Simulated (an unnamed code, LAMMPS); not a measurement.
# Liquid 80SiO2-20Li2O (mol %) at 1800 K (75 atoms): cost and accuracy of settings, part 3 of 3

Aim: see how far forces, energy, pressure and gap of liquid 80SiO2-20Li2O (mol %) at 1800 K (75 atoms) move when the settings change, and what each change costs. A setting counts as converged where the r.m.s. difference of forces stays under 1 % of the r.m.s. force.

unnamed code; Kohn-Sham DFT, PBE, PAW (set soft_2), plane waves.

The cell: 20 Si, 10 Li and 45 O. The network of bonds at the start is that of the classical potential that made the cell. Only the Γ point is sampled in the main run, in a cell whose shortest periodic width is 10 Å.

So far. Step 9 (Cutoff 500 eV): Forces differ from the reference by 0.81 meV/Å r.m.s., 0.028 % of their size, well within a tolerance of 1 %; the energy by -3.0 meV/atom. Step 10 (Support functions high): The refusal is over memory: the job needs 10.98 GiB where 8.00 GiB were allowed.

## 11. Functional PBEsol

PBEsol restores the gradient expansion of exchange for slowly varying densities and usually gives shorter bonds in solids than PBE.

This step: Kohn-Sham DFT, PBEsol, PAW (set soft_2), plane waves (unnamed code).

The input, input.yaml:

```yaml
crystal:
  lattice:
    - [9.9741, 0.0, 0.0]
    - [0.0, 9.9741, 0.0]
    - [0.0, 0.0, 9.9741]
  atoms:
    [... the 75 atom lines of step 3 ...]
kpoints:
  mp_grid: { grid: [1, 1, 1] }
hamiltonian:
  xc: pbesol
scf:
  occupations: { method: fermi_dirac, width: 0.05 }
output:
  forces: true
  stress: true
  populations: true
  dos:
    method: { smearing: { sigma: 0.1 } }
    de: 0.1
    projected: { site_lists: { Li: [Li], O: [O], Si: [Si] } }
  eigenvalues: true
```

Launch:

```
$ dft run input.yaml --threads 4 --pin off --max-ram 8192MiB --backend cpu --events-out ev --progress --plain --runs-dir out
```

Numbers of over 12 decimals in the logs are rounded to 6 here.

The log of the run:

```text
[...]
Crystal: 75 atoms, lattice volume = 992.250 Å³
Basis set: ecut = 420 eV, 19381 PW (Γ), exchange–correlation on 144×144×144 points (8 copies of the dense FFT grid, shifted against one another)
Bands: 265, of which v1, the nominal top of the filled ones, is band 190 counted from 1 (189 counted from 0)
Symmetry: 1 space group operations
[...]
k-points: 1
[...]
SCF iter   1: F=—  HF=-39757.133986 eV  |F-HF|=—  |Δ(HF+E_count)|=         —  Δρ=1.14e-2  dr2=1.03e0  ethr=1.77e-3  ⟨swp⟩=6.0  Hψ=1272  notcnv=0  defer=43
[...]
SCF iter   9: F=—  HF=-39756.852056 eV  |F-HF|=—  |Δ(HF+E_count)|=   4.62e-7  Δρ=3.98e-6  dr2=1.70e-7  ethr=4.80e-10  ⟨swp⟩=2.0  Hψ=370  notcnv=0  defer=67
SCF iter  10: F=-39756.852056 eV  HF=-39756.852056 eV  |F-HF|=3.46e-8  |Δ(HF+E_count)|=   1.90e-7  Δρ=1.65e-6  dr2=3.25e-8  ethr=2.63e-11  ⟨swp⟩=16.0  Hψ=1618  notcnv=0
SCF 1 converged in 10 iterations: F = -39756.852056 eV  dr2 = 3.25e-8
[...]
SCF converged after 10 iterations
Free energy (F): -39756.852056 eV
[...]
Internal energy: -39756.852056 eV  (E = F + TS)
E sigma→0 (E₀):  -39756.852056 eV
Fermi energy:    4.615676 eV
[...]
Σ components = -39756.852056   (vs F -39756.852056, Δ=0.00e0)
--- Forces (eV/Å), atoms counted from 1 ---
  atom   1  Si     0.33572172     1.16699743    -0.13241750
  atom   2  Si    -0.81876049     7.52481149     1.02983671
  atom   3  Si    -2.52159694    -3.72384197     1.29604599
  atom   4  Si     7.56768987     0.18843275     1.59357962
[...]
atom  75  O     -0.30733657    -0.24732524    -0.27849954
  max |Σ_I F_I| component: 7.71e-5 eV/Å
--- Stress (GPa, compression-positive) ---
        1.772560       3.228495       2.138488
        3.228495       5.946522       2.313636
        2.138487       2.313632       4.669369
  P = ⅓ Tr σ = 4.1295 GPa (41.295 kbar)
--- Band table (eV) ---
[...]
--- Löwdin populations: 75 sites ---
  site symbol       q [e]
     0     Si      2.2649
     1     Si      2.2701
     2     Si      2.3132
[...]
74      O      6.7711
  spilling = 0.013410 (of n_electrons = 380.000000)
```

Run time: 8.1 s. Hardware: 4 threads of Intel Xeon 6975P-C (Granite Rapids), shared host; peak memory 1.2 GiB; 27 s of CPU time.

Forces differ from the reference by 66 meV/Å r.m.s., 2.3 % of their size; the pressure by -2.4 GPa and the gap by -0.043 eV.

## 12. A changed input

The input is spoilt on purpose; the run shows how that looks.

This step: Kohn-Sham DFT, PBE, PAW (set soft_2), plane waves (unnamed code).

input.yaml, the sections that differ from step 11:

```yaml
hamiltonian:
  xc: pbe
scf:
  occupations: { method: fermi_dirac, width: 0.05 }
  max_iter: 75
output:
  forces: true
total_charge: -6
# crystal, kpoints: as in step 11
```

The log of the run:

```text
[...]
Crystal: 75 atoms, lattice volume = 992.250 Å³
Basis set: ecut = 420 eV, 19381 PW (Γ), exchange–correlation on 144×144×144 points (8 copies of the dense FFT grid, shifted against one another)
Bands: 268, of which v1, the nominal top of the filled ones, is band 193 counted from 1 (192 counted from 0)
Symmetry: 1 space group operations
[...]
k-points: 1
[...]
SCF iter   1: F=—  HF=-40319.047133 eV  |F-HF|=—  |Δ(HF+E_count)|=         —  Δρ=4.13e-2  dr2=2.89e1  ethr=1.77e-3  ⟨swp⟩=6.0  Hψ=1284  notcnv=0  defer=38
[...]
SCF iter  15: F=-40312.800895 eV  HF=-40312.800896 eV  |F-HF|=1.41e-7  |Δ(HF+E_count)|=   5.38e-9  Δρ=4.89e-6  dr2=4.80e-7  ethr=2.57e-10  ⟨swp⟩=4.0  Hψ=789  notcnv=0
SCF 1 converged in 15 iterations: F = -40312.800895 eV  dr2 = 4.80e-7
[...]
SCF converged after 15 iterations
Free energy (F): -40312.800895 eV
[...]
Internal energy: -40312.613243 eV  (E = F + TS)
E sigma→0 (E₀):  -40312.707069 eV
Entropy (-TS):   -0.187652 eV (-2.502 meV/atom)
Fermi energy:    7.777006 eV
[...]
--- Forces (eV/Å), atoms counted from 1 ---
  atom   1  Si    -0.19279040     1.13803746    -0.34208847
  atom   2  Si    -0.76908648     8.22066644     1.43082535
  atom   3  Si    -1.38442234    -3.57008003    -0.87129448
  atom   4  Si     8.14861382     0.18773071     1.08295973
  atom   5  Si    -6.66028151     6.17183614    -7.01666084
  atom   6  Si    -2.06183664     2.12135148     1.97341113
  atom   7  Si    -1.41517999    -3.06503209    -0.85545254
  atom   8  Si    -0.34469891    10.69775618     1.37393429
  atom   9  Si     1.30805094     5.01088243     2.41071322
  atom  10  Si     5.51343092     3.83653990    -4.50473542
  atom  11  Si     6.06272876     4.73872337     1.78989432
  atom  12  Si     8.47182660    -1.67339316     2.13761192
  atom  13  Si     2.49101774     0.53299106     4.09468975
  atom  14  Si     0.74322622    -2.77851984     6.22375579
[...]
atom  74  O      0.03795199    -1.85789936    -0.00964977
  atom  75  O      0.46292978    -0.04542331    -0.49882106
  max |Σ_I F_I| component: 3.28e-4 eV/Å
```

Run time: 8.3 s. Hardware: 4 threads; peak memory 1.1 GiB.

The SCF closed, but on a changed input, so its numbers are not taken as the system's.

The change made on purpose: total_charge = -6.

Against the plane-wave single point:

```
r.m.s. difference of force components : 494.5 meV/Å
longest difference of force vectors   : 2452 meV/Å
force difference over r.m.s. force    : 17.26 %
```

Runs without a result: support functions high (refused).

## 13. The ladder side by side

Differences are against the plane-wave reference (Kohn-Sham DFT, PBE, PAW (set soft_2), plane waves), whose r.m.s. force component is 2.87 eV/Å. Energies are set beside the reference only for runs with its functional, potentials and electron count. The program adds a Pulay correction for the finite basis to its stress, so pressure follows the cutoff otherwise than in a code without one. Times are for 4 threads of Intel Xeon 6975P-C (Granite Rapids), shared host. The reference's time includes ELF and grids, which some other runs skip.

```
                        run  Δ force, r.m.s. (meV/Å)  share of r.m.s. force (%)  Δ energy (meV/atom)  Δ pressure (GPa)  Δ gap (eV)  cycles   time  host memory (GiB)
                  reference                        -                          -                    -                 -           -       9  9.5 s                1.2
              cutoff 300 eV                     35.7                       1.25                  267           -0.0075     -0.0343      10  6.1 s               0.83
own harder PAW set (930 eV)                     14.2                      0.495                    -           -0.0805     -0.0033      13   32 s                3.4
               k-mesh 2×2×2                     6.03                      0.210                -1.20            0.0121     -0.0047       9   59 s                5.4
      dispersion D3(BJ)+ATM                     7.03                      0.245                    -             -1.63           0       9  8.8 s                1.2
 functional r2SCAN (500 eV)                      158                       5.52                    -             -4.35       0.545      10   22 s                2.5
              cutoff 500 eV                    0.808                     0.0282                -3.03            0.0149      9.0e-4       9  9.5 s                1.4
          functional PBEsol                     66.2                       2.31                    -             -2.41      -0.043      10  8.1 s                1.2
```

## 14. The reference in detail

With the settings judged, the reference run is read for its physics.

Length of the force by element:

| element | coordination | atoms | mean length of the force (eV/Å) | spread | least | most |
| --- | --- | --- | --- | --- | --- | --- |
| Li | all | 10 | 1.28 | 1.07 | 0.262 | 3.63 |
| O | all | 45 | 3.55 | 2.72 | 0.494 | 12.8 |
| Si | all | 20 | 6.19 | 2.77 | 1.17 | 11.3 |

Löwdin charges by element (they lack the spilled electrons, 0.067 e an atom on average):

```
element  coordination  atoms  mean charge (e)  spread  least    most
     Li           all     10            0.808  0.0272  0.761   0.848
      O           all     45           -0.838  0.0704  -1.05  -0.763
     Si           all     20             1.73   0.063   1.58    1.85
```

Density of states as counts of states in windows of 1 eV (from the Fermi level), total and the larger projections:

```
from (eV)  to (eV)  total   O p  Si p  Si s
      -14      -13    0.0   0.0   0.0   0.0
      -13      -12    4.5   3.0   0.2   1.1
      -12      -11    7.5   5.1   0.5   1.4
      -11      -10   11.7   8.2   1.1   1.7
      -10       -9   13.5   9.9   1.9   1.0
       -9       -8   21.5  16.5   4.1   0.4
       -8       -7   15.8  12.2   2.6   0.2
       -7       -6   33.6  28.2   2.9   0.3
       -6       -5   44.0  39.1   2.3   0.2
       -5       -4   45.5  42.1   1.4   0.2
       -4       -3   35.3  33.2   0.9   0.1
       -3       -2   31.2  29.5   0.7   0.0
       -2       -1    6.0   5.7   0.2   0.0
       -1        1    0.0   0.0   0.0   0.0
        1        2    2.0   0.1   0.1   0.4
        2        3    2.4   0.3   0.4   0.5
        3        4   13.6   1.5   2.9   2.5
        4        5   22.2   2.5   7.7   2.7
```

Between -26 and -14 eV lie 90 more states.

The stored curve holds about 360 of the 380 electrons; the rest, give or take the few that broadening carries across the Fermi level, lie in deeper levels below its range.

The levels nearest the highest filled one (over half full), pooled over k-points and spins:

```
level less the highest filled one (eV)  occupation
                                -0.751           2
                                -0.630           2
                                -0.550           2
                                -0.203           2
                               -0.0417           2
                                     0           2
                                  3.08           0
                                   4.4           0
                                  4.66           0
                                  4.75           0
                                  4.80           0
                                  5.01           0
```

Valence density in the bc plane at fractional x = 0.515, with atoms of Si and Li and O within 0.2 Å of it. It is the smooth field of the valence electrons, not physical close to the nuclei.

Ten steps, logarithmic in the rise over the least value, from '0' (0.0 e/Å³) to '9' (6.8 e/Å³), each cell a mean:
```
7410001344431244431000024799
5310001122332233221000013677
3210015752333333322100012344
2211138972233234443210011122
2222126861111134664210000111
2332111110000124554210000001
1222100000000012332100000001
2221110000000001111000111011
4432112211100000000001111234
8753233432222111000011222357
9863245554333332111234433469
9752245654234543222578753468
5431124443124543223699964345
2110012344433332223689853112
0000002467753211112456531000
0011113589863100011222210000
0123323589863100000000000000
1345543567642000000000000000
1356543344321000000000000000
1244542344210000000000000000
0122334566421011110000000000
1111124799742223321000001122
4210024799753345542100012455
6310013577643345542100014799
```
Columns run along b (10.0 Å), rows up along c (10.0 Å). Atoms in or near the plane, at fractional coordinates: Si at (0.24, 0.20), Si at (0.45, 0.96), Si at (0.38, 0.48), Li at (0.25, 0.84), O at (0.95, 0.98), O at (0.76, 0.46), O at (0.00, 0.54), O at (0.33, 0.33), O at (0.31, 0.06).

ELF in the bc plane at fractional x = 0.515, with atoms of Si and Li and O within 0.2 Å of it. It is the smooth field of the valence electrons, not physical close to the nuclei.

Values in units of 1e-1, 13 rows by 16 columns, each cell a mean:
```
7.5 2.8 0.2 1.6 3.5 3.7 2.1 1.6 3.4 3.3 1.5 0.2 0.2 2.2 7.3 6.4
2.6 1.1 0.5 4.0 5.6 1.8 4.8 3.0 3.0 4.1 3.2 0.6 0.1 0.5 3.4 5.1
3.3 5.3 3.0 3.3 5.9 1.0 2.4 1.2 4.6 8.0 7.2 2.0 0.2 0.3 0.5 0.9
2.4 4.0 2.5 0.4 0.2 0.2 0.3 0.3 3.3 6.5 4.9 0.9 0.3 0.4 0.2 0.4
4.4 2.7 1.3 2.5 2.6 0.9 0.4 0.3 0.3 0.7 0.4 0.2 0.7 1.1 1.3 3.9
6.6 6.4 2.2 6.4 7.0 3.7 1.3 2.8 3.5 1.4 0.9 3.4 4.1 2.5 4.6 7.4
7.7 4.9 1.5 6.2 6.7 2.7 1.5 6.0 6.4 2.9 3.8 7.5 6.6 6.7 3.3 7.4
2.7 0.8 0.2 1.0 3.4 5.8 4.1 3.0 3.5 1.8 4.0 7.5 7.3 6.5 1.3 2.0
1.1 2.9 2.2 2.1 7.4 6.3 7.7 2.8 0.3 0.5 1.0 2.7 4.2 2.4 0.3 0.1
4.7 7.3 7.0 2.9 6.0 7.3 6.3 2.3 0.1 0.4 0.5 0.2 0.2 0.1 0.0 0.7
3.5 6.9 6.9 2.2 2.5 3.6 1.5 0.2 0.3 0.6 0.3 0.1 0.0 0.0 0.1 0.3
1.2 1.6 2.1 4.1 7.4 7.1 5.6 1.2 3.8 5.7 4.2 0.7 0.0 0.7 2.6 3.1
7.3 1.9 0.5 5.2 7.7 7.2 6.7 2.4 7.0 7.6 5.9 0.9 0.2 3.0 7.6 7.8
```
Columns run along b (10.0 Å), rows up along c (10.0 Å). Atoms in or near the plane, at fractional coordinates: Si at (0.24, 0.20), Si at (0.45, 0.96), Si at (0.38, 0.48), Li at (0.25, 0.84), O at (0.95, 0.98), O at (0.76, 0.46), O at (0.00, 0.54), O at (0.33, 0.33), O at (0.31, 0.06).

Mean Löwdin charges: Li +0.81, O -0.84, Si +1.73 e (they miss 1.3 % of the electrons, so they add up to more than the cell's charge).

## 15. Local order

Bonds and neighbours are counted at the geometry of the runs.

Density 2.26 g/cm³, 13.23 Å³ an atom.

Pair distribution functions g(r), in bins of 0.2 Å:

```
r (Å)  total   O-O  O-Si  O-Li  Si-Si  Si-Li  Li-Li
 1.30   0.07  0.00  0.23  0.00   0.00   0.00   0.00
 1.50   1.74  0.00  5.27  0.00   0.00   0.00   3.19
 1.70   2.36  0.00  7.22  0.29   0.00   0.00   0.00
 1.90   0.46  0.00  0.49  1.87   0.00   0.00   0.00
 2.10   0.32  0.00  0.10  1.60   0.00   0.00   1.67
 2.30   0.55  0.42  0.09  2.00   0.00   0.38   1.59
 2.50   1.22  2.71  0.00  1.14   0.00   0.31   2.48
 2.70   1.21  2.75  0.00  0.59   0.00   1.62   1.10
 2.90   0.63  1.03  0.05  0.30   0.91   1.14   2.83
 3.10   0.79  0.74  0.27  0.46   4.17   1.04   0.00
 3.30   0.85  0.68  0.56  1.13   1.66   1.82   0.00
 3.50   0.88  0.86  0.96  0.72   0.49   1.27   1.27
 3.70   1.09  0.66  1.88  0.94   0.14   1.02   1.15
 3.90   1.12  0.87  1.50  1.43   0.13   1.17   0.53
 4.10   1.25  0.97  1.77  1.09   1.17   0.69   1.84
 4.30   1.02  0.55  1.52  1.23   0.85   0.96   0.41
 4.50   1.12  0.95  1.15  1.64   1.27   0.78   0.78
 4.70   0.98  0.97  0.64  1.19   1.33   1.61   1.77
 4.90   0.97  1.21  0.78  0.69   1.40   0.99   0.33
```

Bonds by pair of elements; cutoffs follow the first minimum of g(r), held within bounds set by covalent radii, and pairs that aren't listed don't count as bonded:

| pair A-B | cutoff (Å) | bonds | mean length (Å) | spread (Å) | shortest (Å) | B about A | A about B |
| --- | --- | --- | --- | --- | --- | --- | --- |
| O-Si | 2.16 | 80 | 1.63 | 0.116 | 1.40 | 1.78 | 4 |
| O-Li | 2.58 | 37 | 2.20 | 0.217 | 1.75 | 0.822 | 3.7 |

The cutoff for O-Li falls short of the minimum of g(r), so counts run low and odd coordinations can be artefacts.

How many atoms have how many bonded neighbours:

| element | mean | 2 | 3 | 4 | 5 |
| --- | --- | --- | --- | --- | --- |
| Li | 3.7 | 1 | 2 | 6 | 1 |
| O | 2.6 | 26 | 12 | 6 | 1 |
| Si | 4 | 0 | 0 | 20 | 0 |

Bond angles (no mean is given where the spread exceeds 20°):

```csv
angle,count,mean (°),spread (°)
O-Si-O,120,109,9.4
O-Li-O,53,-,-
Li-O-Si,50,-,-
Si-O-Si,35,149,15.6
Li-O-Li,23,-,-
```

Oxygen atoms by the number of network formers (Si, P, Ge, B, Al, As, Ga) bound to them:

| network formers bound to O | O atoms | per cent |
| --- | --- | --- |
| 0 | 0 | 0 |
| 1 | 10 | 22.2 |
| 2 | 35 | 77.8 |

Network units: each former by its oxygen neighbours and how many of them bridge to another former:

| former | O neighbours | bridging O | atoms |
| --- | --- | --- | --- |
| Si | 4 | 2 | 1 |
| Si | 4 | 3 | 8 |
| Si | 4 | 4 | 11 |

Bond length by coordination (bonds to H left out):

```
element  coordination  atoms  mean bond length (Å)
     Li             2      1                  2.21
     Li             3      2                  2.14
     Li             4      6                  2.21
     Li             5      1                  2.25
      O             2     26                  1.65
      O             3     12                  1.87
      O             4      6                  2.01
      O             5      1                  2.15
```

Rings of the network by King's shortest-path rule, up to 12 atoms, one path for each pair of neighbours; H, halogens, alkali and alkaline-earth atoms are left out, and the last column divides by all other atoms, bonded or not:

| ring size (atoms) | rings | per network atom |
| --- | --- | --- |
| 8 | 1 | 0.015 |
| 10 | 8 | 0.123 |
| 12 | 7 | 0.108 |

The O-Si-O angle averages 109° with a spread of 9°. 78 % of the oxygens bridge two formers (Si) and 22 % are non-bridging. The commonest Si unit has 4 oxygens, 4 of them shared with other formers (11 of 20 atoms). Rings of 10 atoms are the most common (50 % of those counted); sizes run from 8 to 12, where the search stops.

Local excerpt of 8 atoms (numbers count through the whole input) about Li23, one of the 10 Li atoms; x, y, z are measured from there.

| atom | x | y | z | distance (Å) | bonds | Löwdin charge (e) | Fx | Fy | Fz (eV/Å) |
| --- | --- | --- | --- | --- | --- | --- | --- | --- | --- |
| Li23 | 0.00 | 0.00 | 0.00 | 0.00 | 3 | 0.80 | 1.05 | 0.01 | 0.29 |
| O48 | -1.08 | -1.54 | -0.47 | 1.94 | 4 | -0.99 | -0.48 | 1.25 | -1.17 |
| O39 | 1.00 | 1.64 | 1.13 | 2.23 | 2 | -0.91 | -0.24 | -0.56 | -3.83 |
| O72 | 1.75 | -0.05 | -1.63 | 2.39 | 3 | -0.79 | -1.38 | -0.06 | -1.50 |
| Li29 | -2.45 | -0.23 | -0.79 | 2.58 | 4 | 0.76 | -1.25 | -0.66 | -0.69 |
| O43 | 2.33 | -1.11 | 0.83 | 2.71 | 2 | -0.79 | -1.68 | -1.38 | 1.69 |
| Si5 | 0.38 | 1.53 | 2.51 | 2.96 | 4 | 1.68 | -5.96 | 6.44 | -6.67 |
| Si19 | 2.87 | -0.53 | -0.54 | 2.96 | 4 | 1.81 | -1.22 | -2.75 | -0.33 |

The column of bonds counts only the pairs O-Si within 2.16 Å, O-Li within 2.58 Å; other neighbours, such as metal atoms beside each other in a compound, aren't counted, and periodic images can show an atom twice.

## 16. Outcome

* free energy per atom: -538.0783 eV/atom
* pressure: 6.542 GPa
* r.m.s. force component: 2.865 eV/Å
* gap (highest filled to lowest empty level): 3.08 eV
* wall time of the 9 DFT runs: 2.7 min

**Reading.** Tightening the reference moves its forces by 0.028 % with a cutoff of 500 eV and 0.21 % with the k-mesh 2×2×2, within the tolerance. Of the other numerical variants, cutoff 300 eV (1.2 %) lies over 1 %. Among the changes of functional, dispersion, potentials or spin set against this reference, functional r2SCAN (500 eV) moves the forces most, by 158 meV/Å r.m.s. (5.5 %).

The highest filled and lowest empty levels differ by 3.08 eV (at Γ alone); a semilocal functional tends to put such gaps too low. In a disordered cell it changes from sample to sample and from frame to frame. 78 % of the oxygens bridge two formers (Si) and 22 % are non-bridging.

**Limits.** The force components of 2.9 eV/Å r.m.s. reflect the temperature of the frame as well as the gap between the generating potential and DFT. The stress is far from hydrostatic: its diagonal is 4.2, 8.3, 7.1 GPa, compression counted positive. The pressure of 6.5 GPa is that of one thermal frame, in which the classical model's bond lengths enter as well as the volume, without the kinetic term.

[Logs are printed without paths, hosts, clocks, repeated set-up lines and the standing remarks that a program may print on its own settings, such as how far it seeks lower states.]

[Hosts, paths, dates, database ids (printed as entryN), source tags and the programs' standing remarks are cut or masked in the printed files.]
